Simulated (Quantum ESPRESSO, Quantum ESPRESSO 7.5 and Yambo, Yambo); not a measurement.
# A GW chain in Yambo: SnSeS (1T monolayer (Janus))

Wanted: ground state, empty states, screening and self-energy for SnSeS (1T monolayer (Janus)).

Main program and level: Quantum ESPRESSO 7.5 and Yambo 5.3.0; PBE and many-body steps on it, plane waves.

## 1. The structure

The cell holds 3 atoms: 1 Sn, 1 S and 1 Se. Its edges and angles: a = 3.789 Å, b = 3.789 Å, c = 15.000 Å, α = 90.0°, β = 90.0°, γ = 120.0°. Vacuum lies along c.

The structure was relaxed with PBE. The runs that relaxed it are not among those shown.

## 2. Ground state

This step: Quantum ESPRESSO 7.5; DFT, PBE, plane waves, norm-conserving pseudopotentials.

The ground-state density comes first.

The input, pw.in:

```
&control
  calculation = 'scf'
  prefix = 'x'
  outdir = 'o'
  pseudo_dir = 'pseudo'
/
&system
  ibrav = 0
  nat = 3
  ntyp = 3
  ecutwfc = 104.0
  nbnd = 31
  force_symmorphic = .true.
/
&electrons
  conv_thr = 1e-10
  electron_maxstep = 80
  mixing_beta = 0.5
/
ATOMIC_SPECIES
  Sn 118.71 Sn.upf
  S 32.06 S.upf
  Se 78.971 Se.upf
CELL_PARAMETERS angstrom
  3.7894615270 -0.0000000002 0.0000000000
  -1.8947307633 3.2817699491 0.0000000000
  0.0000000000 0.0000000000 15.0000000000
ATOMIC_POSITIONS crystal
  Sn 0.0000000000 0.0000000000 0.5034423692
  S 0.3333333333 0.6666666667 0.6008069366
  Se 0.6666666667 0.3333333333 0.3957506942
K_POINTS automatic
  9 9 1 0 0 0
```

Started as:

```bash
OMP_NUM_THREADS=1 mpirun -n 8 pw.x -nk 8 -in pw.in > pw.out
```

The log of the run:

```text
Program PWSCF v.7.5 starts

     This program is part of the open-source Quantum ESPRESSO suite
     for quantum simulation of materials; please cite
         "P. Giannozzi et al., J. Phys.:Condens. Matter 21 395502 (2009);
         "P. Giannozzi et al., J. Phys.:Condens. Matter 29 465901 (2017);
         "P. Giannozzi et al., J. Chem. Phys. 152 154105 (2020);
     in publications or presentations arising from this work. More details at
     Message from routine setup:
     using ibrav=0 with symmetry is DISCOURAGED, use correct ibrav instead

     G-vector sticks info

     bravais-lattice index     =            0
     lattice parameter (alat)  =       7.1610  a.u.
     unit-cell volume          =    1258.8486 (a.u.)^3
     number of atoms/cell      =            3
     number of atomic types    =            3
     number of electrons       =        52.00
     number of Kohn-Sham states=           31
     kinetic-energy cutoff     =     104.0000  Ry
     charge density cutoff     =     416.0000  Ry
     scf convergence threshold =      1.0E-10
     mixing beta               =       0.5000
     number of iterations used =            8  plain     mixing
     Exchange-correlation= PBE
                           (   1   4   3   4   0   0   0)

     celldm(1)=   7.161044  celldm(2)=   0.000000  celldm(3)=   0.000000
     celldm(4)=   0.000000  celldm(5)=   0.000000  celldm(6)=   0.000000

     crystal axes: (cart. coord. in units of alat)
               a(1) = (   1.000000  -0.000000   0.000000 )
               a(2) = (  -0.500000   0.866025   0.000000 )
               a(3) = (   0.000000   0.000000   3.958346 )

     reciprocal axes: (cart. coord. in units 2 pi/alat)
               b(1) = (  1.000000  0.577350 -0.000000 )
               b(2) = (  0.000000  1.154701 -0.000000 )
               b(3) = ( -0.000000 -0.000000  0.252631 )
     Pseudo is Norm-conserving + core correction, Zval = 22.0
     Generated using ONCVPSP code by D. R. Hamann
     Using radial grid of 1628 points,  6 beta functions with:
     Pseudo is Norm-conserving + core correction, Zval =  6.0
     Generated using ONCVPSP code by D. R. Hamann
     Using radial grid of 1146 points,  6 beta functions with:
     Pseudo is Norm-conserving + core correction, Zval = 24.0
     Generated using ONCVPSP code by D. R. Hamann
     Using radial grid of 1214 points,  6 beta functions with:
     Sn               22.00   118.71000     Sn( 1.00)
     S                 6.00    32.06000     S ( 1.00)
     Se               24.00    78.97100     Se( 1.00)

      6 Sym. Ops. (no inversion) found

   Cartesian axes

     site n.     atom                  positions (alat units)
         1        Sn     tau(   1) = (   0.0000000   0.0000000   1.9927991  )
         2        S      tau(   2) = (  -0.0000000   0.5773503   2.3782018  )
         3        Se     tau(   3) = (   0.5000000   0.2886751   1.5665182  )

     number of k points=    12
                       cart. coord. in units 2pi/alat
        k(    1) = (   0.0000000   0.0000000   0.0000000), wk =   0.0246914
        k(    2) = (   0.0000000   0.1283001   0.0000000), wk =   0.1481481
        k(    3) = (   0.0000000   0.2566001   0.0000000), wk =   0.1481481
        k(    4) = (   0.0000000   0.3849002   0.0000000), wk =   0.1481481
        k(    5) = (   0.0000000   0.5132002   0.0000000), wk =   0.1481481
        k(    6) = (   0.1111111   0.1924501   0.0000000), wk =   0.1481481
        k(    7) = (   0.1111111   0.3207501   0.0000000), wk =   0.2962963
        k(    8) = (   0.1111111   0.4490502   0.0000000), wk =   0.2962963
        k(    9) = (   0.1111111   0.5773503   0.0000000), wk =   0.1481481
        k(   10) = (   0.2222222   0.3849002   0.0000000), wk =   0.1481481
        k(   11) = (   0.2222222   0.5132002   0.0000000), wk =   0.2962963
        k(   12) = (   0.3333333   0.5773503   0.0000000), wk =   0.0493827

     Dense  grid:   180431 G-vectors     FFT dimensions: (  48,  48, 192)

     Initial potential from superposition of free atoms

     starting charge      51.9984, renormalised to      52.0000
     Starting wfcs are   30 randomized atomic wfcs +    1 random wfcs

     per-process dynamical memory:   130.2 Mb

     Self-consistent Calculation

     iteration #  1     ecut=   104.00 Ry     beta= 0.50

     Threshold (ethr) on eigenvalues was too large:
     Diagonalizing with lowered threshold

     total energy              =   -1141.78739854 Ry
     estimated scf accuracy    <       0.11245591 Ry

     iteration #  2     ecut=   104.00 Ry     beta= 0.50

     total energy              =   -1141.80346768 Ry
     estimated scf accuracy    <       0.04974080 Ry

     iteration #  3     ecut=   104.00 Ry     beta= 0.50

     total energy              =   -1141.81109853 Ry
     estimated scf accuracy    <       0.03245028 Ry

     iteration #  4     ecut=   104.00 Ry     beta= 0.50

     total energy              =   -1141.81627442 Ry
     estimated scf accuracy    <       0.00553982 Ry

     iteration #  5     ecut=   104.00 Ry     beta= 0.50

     total energy              =   -1141.81702077 Ry
     estimated scf accuracy    <       0.00023581 Ry

     iteration #  6     ecut=   104.00 Ry     beta= 0.50

     total energy              =   -1141.81703195 Ry
     estimated scf accuracy    <       0.00000753 Ry

     iteration #  7     ecut=   104.00 Ry     beta= 0.50

     total energy              =   -1141.81703369 Ry
     estimated scf accuracy    <       0.00000056 Ry

     iteration #  8     ecut=   104.00 Ry     beta= 0.50

     total energy              =   -1141.81703379 Ry
     estimated scf accuracy    <       0.00000003 Ry

     iteration #  9     ecut=   104.00 Ry     beta= 0.50

     total energy              =   -1141.81703380 Ry
     estimated scf accuracy    <       0.00000001 Ry

     iteration # 10     ecut=   104.00 Ry     beta= 0.50

     total energy              =   -1141.81703380 Ry
     estimated scf accuracy    <          3.6E-10 Ry

     iteration # 11     ecut=   104.00 Ry     beta= 0.50

     End of self-consistent calculation

          k = 0.0000 0.0000 0.0000 ( 22611 PWs)   bands (ev):

  -207.3500-146.8413-146.8413-146.8098-129.6005 -85.3782 -85.3782 -85.3729
   -47.0240 -47.0240 -46.9949 -46.9949 -46.9845 -21.5830 -21.5830 -21.5533
   -21.5369 -21.5369 -13.8862 -12.4251  -5.8099  -1.5105  -1.3414  -1.3414
    -0.4541  -0.4541   1.1896   2.8234   4.3414   4.3414   4.9583

          k = 0.0000 0.1283 0.0000 ( 22582 PWs)   bands (ev):

  -207.3500-146.8413-146.8413-146.8098-129.6005 -85.3782 -85.3782 -85.3729
   -47.0240 -47.0239 -46.9949 -46.9949 -46.9844 -21.5879 -21.5779 -21.5497
   -21.5403 -21.5367 -13.7657 -12.3428  -5.8534  -2.1114  -1.5933  -1.4589
    -1.1274  -0.4706   1.6735   3.4200   4.2021   4.6136   5.2357

          k = 0.0000 0.2566 0.0000 ( 22574 PWs)   bands (ev):

  -207.3500-146.8413-146.8413-146.8098-129.6005 -85.3783 -85.3782 -85.3729
   -47.0240 -47.0238 -46.9949 -46.9949 -46.9843 -21.6024 -21.5672 -21.5498
   -21.5375 -21.5340 -13.4197 -12.1322  -6.1084  -3.3264  -2.1239  -2.0923
    -1.3073  -0.5801   1.6478   3.7191   5.0427   5.1457   5.6804

          k = 0.0000 0.3849 0.0000 ( 22564 PWs)   bands (ev):

     [... further k-points ...]

     highest occupied, lowest unoccupied level (ev):    -0.4541    0.5664

!    total energy              =   -1141.81703380 Ry
     estimated scf accuracy    <          3.7E-11 Ry

     The total energy is the sum of the following terms:
     one-electron contribution =   -2861.65853122 Ry
     hartree contribution      =    1388.19139930 Ry
     xc contribution           =    -118.05807608 Ry
     ewald contribution        =     449.70817419 Ry

     convergence has been achieved in  11 iterations

     XML data file, charge density, pseudopotentials, collected wavefunctions

=------------------------------------------------------------------------------=
   JOB DONE.
=------------------------------------------------------------------------------=
```

Elapsed: 34 s, on 8 MPI ranks of Arm Neoverse V1, shared host; peak memory 1.6 GiB; 4.5 min of CPU time.

Numbers from this step:

```
total energy               : -15535.2122 eV
gap                        : 1.020 eV
k of the valence top       : 0, 0, 0
k of the conduction bottom : 0, 0.4444, 0
least direct gap           : 1.404 eV
```

The gap is indirect, with the least direct gap 0.38 eV higher.

## 3. Bands along the symmetry lines

Levels along a band path, at the cheap level, show where the edges lie and whether the meshes to come will hold them.

The input, pw.in:

```
&control
  calculation = 'bands'
  prefix = 'x'
  outdir = 'o'
  pseudo_dir = 'pseudo'
/
&system
  ibrav = 0
  nat = 3
  ntyp = 3
  ecutwfc = 104.0
  nbnd = 32
  force_symmorphic = .true.
/
&electrons
  conv_thr = 1e-9
  electron_maxstep = 80
  diago_full_acc = .true.
  diago_thr_init = 5e-6
/
ATOMIC_SPECIES
  Sn 118.71 Sn.upf
  S 32.06 S.upf
  Se 78.971 Se.upf
CELL_PARAMETERS angstrom
  3.7894615270 -0.0000000002 0.0000000000
  -1.8947307633 3.2817699491 0.0000000000
  0.0000000000 0.0000000000 15.0000000000
ATOMIC_POSITIONS crystal
  Sn 0.0000000000 0.0000000000 0.5034423692
  S 0.3333333333 0.6666666667 0.6008069366
  Se 0.6666666667 0.3333333333 0.3957506942
K_POINTS crystal
  25
  0.00000000 0.00000000 0.00000000 1
  0.06250000 0.00000000 0.00000000 1
  0.12500000 0.00000000 0.00000000 1
  0.18750000 0.00000000 0.00000000 1
  0.25000000 0.00000000 0.00000000 1
  0.31250000 0.00000000 0.00000000 1
  0.37500000 0.00000000 0.00000000 1
  0.43750000 0.00000000 0.00000000 1
  0.50000000 0.00000000 0.00000000 1
  0.47916667 0.04166667 0.00000000 1
  0.45833333 0.08333333 0.00000000 1
  0.43750000 0.12500000 0.00000000 1
  0.41666666 0.16666666 0.00000000 1
  0.39583333 0.20833333 0.00000000 1
  0.37500000 0.25000000 0.00000000 1
  0.35416666 0.29166666 0.00000000 1
  0.33333333 0.33333333 0.00000000 1
  0.29166666 0.29166666 0.00000000 1
  0.25000000 0.25000000 0.00000000 1
  0.20833333 0.20833333 0.00000000 1
  0.16666666 0.16666666 0.00000000 1
  0.12500000 0.12500000 0.00000000 1
  0.08333333 0.08333333 0.00000000 1
  0.04166667 0.04166667 0.00000000 1
  0.00000000 0.00000000 0.00000000 1
```

The log of the run:

```text
[banner, memory and clock lines left out]
Program PWSCF v.7.5 starts

     Atomic positions and unit cell read from directory:
     o/x.save/

     Message from routine setup:
     using ibrav=0 with symmetry is DISCOURAGED, use correct ibrav instead

     G-vector sticks info

     bravais-lattice index     =            0
     lattice parameter (alat)  =       7.1610  a.u.
     unit-cell volume          =    1258.8486 (a.u.)^3
     number of atoms/cell      =            3
     number of atomic types    =            3
     number of electrons       =        52.00
     number of Kohn-Sham states=           32
     kinetic-energy cutoff     =     104.0000  Ry
     charge density cutoff     =     416.0000  Ry
     Exchange-correlation= PBE
                           (   1   4   3   4   0   0   0)

     celldm(1)=   7.161044  celldm(2)=   0.000000  celldm(3)=   0.000000
     celldm(4)=   0.000000  celldm(5)=   0.000000  celldm(6)=   0.000000

     crystal axes: (cart. coord. in units of alat)
               a(1) = (   1.000000  -0.000000   0.000000 )
               a(2) = (  -0.500000   0.866025   0.000000 )
               a(3) = (   0.000000   0.000000   3.958346 )

     reciprocal axes: (cart. coord. in units 2 pi/alat)
               b(1) = (  1.000000  0.577350 -0.000000 )
               b(2) = (  0.000000  1.154701 -0.000000 )
               b(3) = ( -0.000000 -0.000000  0.252631 )
     Pseudo is Norm-conserving + core correction, Zval = 22.0
     Generated using ONCVPSP code by D. R. Hamann
     Using radial grid of 1628 points,  6 beta functions with:
     Pseudo is Norm-conserving + core correction, Zval =  6.0
     Generated using ONCVPSP code by D. R. Hamann
     Using radial grid of 1146 points,  6 beta functions with:
     Pseudo is Norm-conserving + core correction, Zval = 24.0
     Generated using ONCVPSP code by D. R. Hamann
     Using radial grid of 1214 points,  6 beta functions with:
     Sn               22.00   118.71000     Sn( 1.00)
     S                 6.00    32.06000     S ( 1.00)
     Se               24.00    78.97100     Se( 1.00)

      6 Sym. Ops. (no inversion) found

   Cartesian axes

     site n.     atom                  positions (alat units)
         1        Sn     tau(   1) = (   0.0000000   0.0000000   1.9927991  )
         2        S      tau(   2) = (  -0.0000000   0.5773503   2.3782018  )
         3        Se     tau(   3) = (   0.5000000   0.2886751   1.5665182  )

     number of k points=    25
                       cart. coord. in units 2pi/alat
        k(    1) = (   0.0000000   0.0000000   0.0000000), wk =   0.0800000
        k(    2) = (   0.0625000   0.0360844   0.0000000), wk =   0.0800000
        k(    3) = (   0.1250000   0.0721688   0.0000000), wk =   0.0800000
[...]
[... 13 further rows ...]
        k(   24) = (   0.0416667   0.0721688   0.0000000), wk =   0.0800000
        k(   25) = (   0.0000000   0.0000000   0.0000000), wk =   0.0800000

     Dense  grid:   180431 G-vectors     FFT dimensions: (  48,  48, 192)

     The potential is recalculated from file :
     o/x.save/charge-density

     Starting wfcs are   30 randomized atomic wfcs +    2 random wfcs

     Band Structure Calculation

     End of band structure calculation

          k = 0.0000 0.0000 0.0000 ( 22611 PWs)   bands (ev):

  -207.3500-146.8413-146.8413-146.8098-129.6006 -85.3782 -85.3782 -85.3730
   -47.0240 -47.0240 -46.9949 -46.9949 -46.9845 -21.5831 -21.5831 -21.5534
   -21.5370 -21.5370 -13.8862 -12.4251  -5.8099  -1.5106  -1.3414  -1.3414
    -0.4541  -0.4541   1.1896   2.8234   4.3414   4.3414   4.9583   5.5295

          k = 0.0625 0.0361 0.0000 ( 22615 PWs)   bands (ev):

  -207.3500-146.8413-146.8413-146.8098-129.6006 -85.3782 -85.3782 -85.3730
[...]
k = 0.1250 0.0722 0.0000 ( 22598 PWs)   bands (ev):

  -207.3500-146.8413-146.8413-146.8098-129.6006 -85.3783 -85.3782 -85.3730
[...]
k = 0.0417 0.0722 0.0000 ( 22593 PWs)   bands (ev):

  -207.3500-146.8413-146.8413-146.8098-129.6006 -85.3782 -85.3782 -85.3730
[...]
k = 0.0000 0.0000 0.0000 ( 22611 PWs)   bands (ev):

  -207.3500-146.8413-146.8413-146.8098-129.6006 -85.3782 -85.3782 -85.3730
[...]
-21.5370 -21.5370 -13.8862 -12.4251  -5.8099  -1.5106  -1.3414  -1.3414
    -0.4541  -0.4541   1.1896   2.8234   4.3414   4.3414   4.9583   5.5295

     XML data file, pseudopotentials, collected wavefunctions
```

Run time: 15 s. Hardware: 8 MPI ranks; peak memory 1.4 GiB.

This step gave:

```
gap                        : 0.9617 eV
k of the valence top       : 0, 0, 0
k of the conduction bottom : 0.5, 0, 0
least direct gap           : 1.359 eV
```

The gap is 0.962 eV, −0.059 eV from the run before at this level.

Electronic bands along the path, in eV, zero at the top of the highest filled band:

```csv
point,band 23,band 24,band 25,band 26,band 27,band 28,band 29,band 30
Γ,-0.89,-0.89,0.00,0.00,1.64,3.28,4.80,4.80
halfway,-1.86,-1.76,-0.82,-0.16,1.95,4.25,5.63,5.71
M,-2.37,-2.23,-0.72,-0.40,0.96,4.26,5.70,5.92
halfway,-3.14,-2.49,-0.89,-0.68,1.70,5.26,5.53,5.97
K,-3.52,-3.23,-0.91,-0.77,2.01,5.47,5.59,6.71
halfway,-2.80,-1.50,-0.95,-0.49,2.25,4.91,5.19,5.80
Γ,-0.89,-0.89,0.00,0.00,1.64,3.28,4.80,4.80
```

(Continued in part 2 of 3.)

[Paths, hosts, dates, memory and timing lines, banners, echoed tables and standing remarks are left out of the program output.]

[Logs are printed without paths, hosts, clocks, repeated set-up lines and the standing remarks that a program may print on its own settings, such as how far it seeks lower states.]

[Runs of the session that timed out or met a known fault of the program may be left out.]

[Hosts, paths, dates, database ids (printed as entryN), source tags and the programs' standing remarks are cut or masked in the printed files.]
